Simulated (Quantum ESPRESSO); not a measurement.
Records of electronic-structure calculations.

**Os(0001): thickness series by an ASE script**

The cell holds 8 atoms: 8 Os. Its edges and angles: a = 2.740 Å, b = 2.740 Å, c = 30.143 Å, α = 90.0°, β = 90.0°, γ = 60.0°. It derives from Os. Vacuum lies along c.

| Quantity | Value |
| --- | --- |
| method | plane-wave DFT, PBE, GBRV ultrasoft pseudopotentials (and 1 further level or step) |
| program | Quantum ESPRESSO 7.5 |
| settings of one run | cutoff 40 Ry, smearing, Marzari-Vanderbilt smearing, smearing width 0.02 Ry, SCF threshold 1.00e-7, metal on, maxstep 100, builder hcp0001, a 2.74, (2, 4, 6, 8) layers, vacuum 7.5, k 12, k2 12, c 4.32646, gbrv-pbe-1.5 potentials, 12×12×1 k-mesh, assume isolated esm, esm bc bc1 |
| cost | 2 runs, 20 min in all on 4 MPI ranks of Arm Neoverse V2, shared host (the runs of this entry) |
| notes | The slabs are cut from the bulk at the tabulated lattice constant and not relaxed; the surface energy comes from a straight line through the energies of all but the thinnest slab. Spin-orbit coupling is left out; depending on the atoms that carry the levels of interest, it can split and shift them by tenths of an eV to an eV or more. |
| work function of the thickest slab, PBE, GBRV ultrasoft | 5.35 eV |
| unrelaxed surface energy, PBE, GBRV ultrasoft | 3.00 J/m² |
| work function of the thickest slab, PBE, SG15 norm-conserving | 5.35 eV |
| unrelaxed surface energy, PBE, SG15 norm-conserving | 3.01 J/m² |

The thickest slab gives a work function of 5.35 eV and the series an unrelaxed surface energy of 3.00 J/m² (PBE, GBRV ultrasoft). The work function swings by 0.24 eV over 2 to 8 layers and by 0.02 eV over the last step; confined states crossing the Fermi level and the finite mesh both contribute.

[Hosts, paths, dates, database ids (printed as entryN), source tags and the programs' standing remarks are cut or masked in the printed files.]

[Maps of the electrostatic potential energy from the unnamed code leave out the sawtooth potential of an applied field or a dipole correction, so their vacuum need not be flat; planar profiles and work functions include it.]
